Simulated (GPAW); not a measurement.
# 1T-SrBr2 monolayer: work function by functional and basis, part 2 of 2

How far do functional and basis move the work function of 1T-SrBr2 monolayer? Where a layer proves gapped, the work function hangs on where the smearing puts the Fermi level, and the band edges take its place.

GPAW 26.7.0; GPAW, PAW setups; layer in a repeated cell with vacuum, relaxation of atoms and in-plane cell (the session's first sound run).

So far, upper work function (eV): step 3 (plane waves, PBE) 5.09; step 5 (self-consistent run: xc = "RPBE") 4.99; step 6 (self-consistent run: xc = "vdW-DF2", GPAW, PAW setups, GPAW) 5.19; step 7 (OptPBE vdW: xc = "optPBE-vdW", GPAW, PAW setups, GPAW) 5.16; step 8 (self-consistent run: xc = "revPBE") 4.99.

## (9) Real-space grid: mode = "fd"

Level of this step: GPAW, PAW setups; slab in vacuum (GPAW).

A real-space grid is a second complete basis, so it checks the plane-wave result.

run.py reads:

```python
import json
import numpy as np
from ase import Atoms
from gpaw import GPAW

slab = Atoms(
    ['Br', 'Sr', 'Br'],
    positions=[
        [2.31036, 1.33389, 8.00000],
        [0.00000, 0.00000, 9.55736],
        [-0.00000, 2.66777, 11.11472]],
    cell=[[4.62072, -0.0, 0.0], [-2.31036, 4.00167, 0.0], [0.0, 0.0, 19.1147]],
    pbc=[True, True, False])

slab.calc = GPAW(mode='fd', h=0.18, xc='PBE', kpts={'size': (9, 9, 1), 'gamma': True},
                 occupations={'name': 'fermi-dirac', 'width': 0.05}, nbands='160%',
                 convergence={'density': 1e-05}, maxiter=200,
                 poissonsolver={'dipolelayer': 'xy'},
                 symmetry={'tolerance': 1e-3}, txt='slab.txt')
result = {}
energy = slab.get_potential_energy()
fermi = slab.calc.get_fermi_level()
v = slab.calc.get_electrostatic_potential().mean((0, 1)) - fermi
n = slab.calc.get_pseudo_density().mean((0, 1))
L = slab.cell[2, 2]
z = np.arange(len(v)) * L / len(v)
low, high = slab.positions[:, 2].min(), slab.positions[:, 2].max()
below, above = np.interp([low - 5.8, high + 5.8], z, v)
slopes = [np.interp(x, z, np.gradient(v, z)) for x in (low - 5.8, high + 5.8)]
eps = np.array([[slab.calc.get_eigenvalues(k, s) for k in range(len(slab.calc.get_ibz_k_points()))]
                for s in range(slab.calc.get_number_of_spins())]) - fermi
top, bottom = eps[eps < 0].max(), eps[eps > 0].min()
dipole = slab.get_dipole_moment()[2]
print(f'energy {energy:.4f} eV, Fermi level {fermi:.4f} eV, dipole {dipole:.5f} e A')
print(f'potential 5.8 A off the faces, from the Fermi level: lower {below:.4f} eV, upper {above:.4f} eV')
print(f'slope of the potential there: lower {slopes[0]:.5f}, upper {slopes[1]:.5f} eV/A')
print(f'nearest levels on the mesh: {top:.4f} and {bottom:.4f} eV')
print('magnetic moment', round(slab.get_magnetic_moment(), 3))
result.update(energy=energy, fermi=fermi, dipole=dipole, below=below, above=above, slopes=slopes, edges=[top, bottom],
              z=z.tolist(), v=v.tolist(), n=n.tolist(), positions=slab.positions.tolist(),
              forces=slab.get_forces(apply_constraint=False).tolist(), moments=slab.get_magnetic_moments().tolist())
json.dump(result, open('result.json', 'w'))
```

Run with:

```console
> OMP_NUM_THREADS=1 OPENBLAS_NUM_THREADS=1 python run.py
```

Log:

```text
energy -11.3114 eV, Fermi level -5.1019 eV, dipole 0.00024 e A
potential 5.8 A off the faces, from the Fermi level: lower 5.1031 eV, upper 5.1007 eV
slope of the potential there: lower -0.00000, upper 0.00000 eV/A
nearest levels on the mesh: -2.3890 and 2.6145 eV
magnetic moment 0.0
```

Elapsed: 93 s, on 1 thread of Arm Neoverse V1, shared host; peak memory 0.61 GiB.

Numbers from this step:

```
dipole along the normal                    : 2.37e-4 e·Å
levels nearest the Fermi level on the mesh : -2.389, 2.614 eV from the Fermi level
upper work function                        : 5.101 eV
lower work function                        : 5.103 eV
upper ionisation energy                    : 7.490 eV
```

The electrostatic potential energy of an electron (without an applied field's), less the Fermi level, planar mean by z:

```tsv
z (Å)	electrostatic potential energy of an electron (without an applied field's), less the Fermi level, planar mean (eV)
0	5.10
1	5.10
2	5.10
3	5.10
4	5.10
5	5.10
6	5.04
7	3.71
8	-7.58
9	-4.07
10	-5.38
11	-7.43
12	3.10
13	5.01
14	5.10
15	5.10
16	5.10
17	5.10
18	5.10
19	5.10
```

The highest filled level lies 2.39 eV under the Fermi level, so the ionisation energy from the upper face is 5.101 + 2.39 = 7.490 eV, against 7.490 eV in the base run.

## (10) Atomic orbitals: mode = "lcao"

Atom-centred orbitals end a few angstrom from the surface, which tests how much the density's tail matters.

Edit run.py of step 9 so:

```diff
@@ -14,4 +14,4 @@
 
-slab.calc = GPAW(mode='fd', h=0.18, xc='PBE', kpts={'size': (9, 9, 1), 'gamma': True},
-                 occupations={'name': 'fermi-dirac', 'width': 0.05}, nbands='160%',
+slab.calc = GPAW(mode='lcao', basis='dzp', h=0.18, xc='PBE', kpts={'size': (9, 9, 1), 'gamma': True},
+                 occupations={'name': 'fermi-dirac', 'width': 0.05}, nbands='120%',
                  convergence={'density': 1e-05}, maxiter=200,
```

Log:

```text
energy -10.8586 eV, Fermi level -4.9444 eV, dipole 0.00024 e A
potential 5.8 A off the faces, from the Fermi level: lower 4.9456 eV, upper 4.9433 eV
slope of the potential there: lower -0.00000, upper -0.00000 eV/A
nearest levels on the mesh: -2.6231 and 2.4584 eV
magnetic moment 0.0
```

The job ended after 62 s (1 thread; peak memory 0.36 GiB).

This step gave:

```
levels nearest the Fermi level on the mesh : -2.623, 2.458 eV from the Fermi level
upper work function                        : 4.943 eV
lower work function                        : 4.946 eV
upper ionisation energy                    : 7.566 eV
```

The electrostatic potential energy of an electron (without an applied field's), less the Fermi level, planar mean by z:

z (Å), electrostatic potential energy of an electron (without an applied field's), less the Fermi level, planar mean (eV) and a bar from the least value:
```
      0.0       4.94 ##############################
      0.5       4.95 ##############################
      1.0       4.95 ##############################
      1.5       4.95 ##############################
      2.0       4.95 ##############################
      2.5       4.95 ##############################
      3.0       4.95 ##############################
      3.5       4.95 ##############################
      4.0       4.95 ##############################
      4.5       4.95 ##############################
      5.0       4.94 ##############################
      5.5       4.94 ##############################
      6.0       4.90 ##############################
      6.5       4.69 #############################
      7.0       3.57 ###########################
      7.5      -1.12 ##################
      8.0      -7.86 ####
      8.5      -4.01 ############
      9.0      -4.48 ###########
      9.5      -9.81 
     10.0      -5.79 ########
     10.5      -3.28 #############
     11.0      -7.73 ####
     11.5      -3.00 ##############
     12.0       2.96 ##########################
     12.5       4.56 #############################
     13.0       4.88 ##############################
     13.5       4.93 ##############################
     14.0       4.94 ##############################
     14.5       4.94 ##############################
     15.0       4.94 ##############################
     15.5       4.94 ##############################
     16.0       4.94 ##############################
     16.5       4.94 ##############################
     17.0       4.94 ##############################
     17.5       4.94 ##############################
     18.0       4.94 ##############################
     18.5       4.94 ##############################
     19.0       4.94 ##############################
```

The highest filled level lies 2.62 eV under the Fermi level, so the ionisation energy from the upper face is 4.943 + 2.62 = 7.566 eV, against 7.490 eV in the base run.

## (11) All levels side by side

Times are for 1 thread of Arm Neoverse V1, shared host. The runs compared:

```tsv
no.	run	upper ionisation energy (eV)	time	memory (GiB)
1	pw	7.490	31 s	0.24
2	LDA	7.682	30 s	0.22
3	RPBE	7.429	33 s	0.24
4	vdW DF2	7.800	44 s	0.5
5	optPBE vdW	7.682	44 s	0.5
6	revPBE	7.417	32 s	0.24
7	fd	7.490	93 s	0.61
8	lcao	7.566	62 s	0.36
```

## (12) Side by side

Results and costs are gathered.

This step: comparison of work functions, dipole and cost (GPAW 26.7.0).

Ladder, by row:

```tsv
step	code	work function, upper (eV)	work function, lower (eV)	dipole (e Å)	wall time (s)	peak memory (GiB)	threads
pw	GPAW	5.091	5.093	2.11e-4	30.94	0.24	1
LDA	GPAW	5.344	5.346	2.10e-4	29.73	0.22	1
RPBE	GPAW	4.986	4.988	2.11e-4	32.71	0.24	1
vdW-DF2	GPAW	5.194	5.197	2.11e-4	43.62	0.5	1
optPBE-vdW	GPAW	5.157	5.159	2.11e-4	44.42	0.5	1
revPBE	GPAW	4.994	4.997	2.11e-4	32.48	0.24	1
fd	GPAW	5.101	5.103	2.37e-4	92.59	0.61	1
lcao	GPAW	4.943	4.946	2.37e-4	61.53	0.36	1
```

## (13) A changed run

One more run, with changed settings.

This step: GPAW, PAW setups; slab in vacuum (GPAW 26.7.0).

Edit run.py of step 10 so:

```diff
@@ -3,3 +3,4 @@
 from ase import Atoms
-from gpaw import GPAW
+from gpaw import GPAW, PW
+from gpaw.external import ConstantElectricField
 
@@ -14,6 +15,7 @@
 
-slab.calc = GPAW(mode='lcao', basis='dzp', h=0.18, xc='PBE', kpts={'size': (9, 9, 1), 'gamma': True},
-                 occupations={'name': 'fermi-dirac', 'width': 0.05}, nbands='120%',
-                 convergence={'density': 1e-05}, maxiter=200,
+slab.calc = GPAW(mode=PW(400), xc='PBE', kpts={'size': (9, 9, 1), 'gamma': True},
+                 occupations={'name': 'fermi-dirac', 'width': 0.05}, nbands='160%',
+                 convergence={'density': 1e-05}, maxiter=50,
                  poissonsolver={'dipolelayer': 'xy'},
+                 external=ConstantElectricField(3.0, [0, 0, 1]),
                  symmetry={'tolerance': 1e-3}, txt='slab.txt')
```

Log:

```text
energy -14.2639 eV, Fermi level -7.5689 eV, dipole 2.55383 e A
potential 5.8 A off the faces, from the Fermi level: lower 24.1876 eV, upper 0.8720 eV
slope of the potential there: lower -1.71315, upper 0.02900 eV/A
nearest levels on the mesh: -0.0688 and 0.0448 eV
magnetic moment 0.0
```

Run time: 5.1 min. Hardware: 1 thread; peak memory 0.34 GiB.

The run finished. A setting was moved off its sound value on purpose, so it serves as a test and not as the result.

The fault put into the input: a field far too strong (field = 3.0).

Side by side:

```tsv
quantity	this run	sound run	difference
dipole along the normal (e·Å)	2.5538	2.106e-4	2.55
```

The two runs differ clearly in the dipole along the normal: 2.55 e·Å against 2.1e-4 e·Å.

## (14) Outcome

| Property | Result |
| --- | --- |
| work function, both faces (Fermi level placed in the gap by the smearing) | 5.09 eV |
| ionisation energy from the upper face (highest filled level on the mesh) | 7.49 eV |
| electron affinity from the upper face (lowest empty Kohn-Sham level on the mesh) | 2.49 eV |
| dipole along the normal | 2.1e-4 e Å |

**Reading.** With plane waves and PBE the ionisation energy from the upper face is 7.49 eV and the Kohn-Sham electron affinity 2.49 eV. The levels nearest the Fermi level on the mesh lie 5.00 eV apart, so the slab is gapped there: the smearing puts the Fermi level inside the gap, and from either face the ionisation energy is the work function plus 2.4 eV. Both are Kohn-Sham levels on the mesh, and semilocal gaps are too small, so the affinity tends to come out too large and the ionisation energy too small. Work functions of a gapped slab move with the place of the Fermi level in the gap; over the runs without a planted fault the highest filled level on the mesh lies 7.42 (revPBE) to 7.80 eV (vdW-DF2) under the upper vacuum level. The starting lattice was a guess from atomic radii; the relaxation moved it by 9 %. The small printed dipole stands for a step of -2.1 meV from the lower to the upper face, and the probes find -2.3 meV; values this small are near the numerical noise of both. The layer's cell and atoms come from the relaxation; spin-orbit coupling and temperature are left out.

[Logs are printed without paths, hosts, clocks, repeated set-up lines and the standing remarks that a program may print on its own settings, such as how far it seeks lower states.]

[Hosts, paths, dates, database ids (printed as entryN), source tags and the programs' standing remarks are cut or masked in the printed files.]
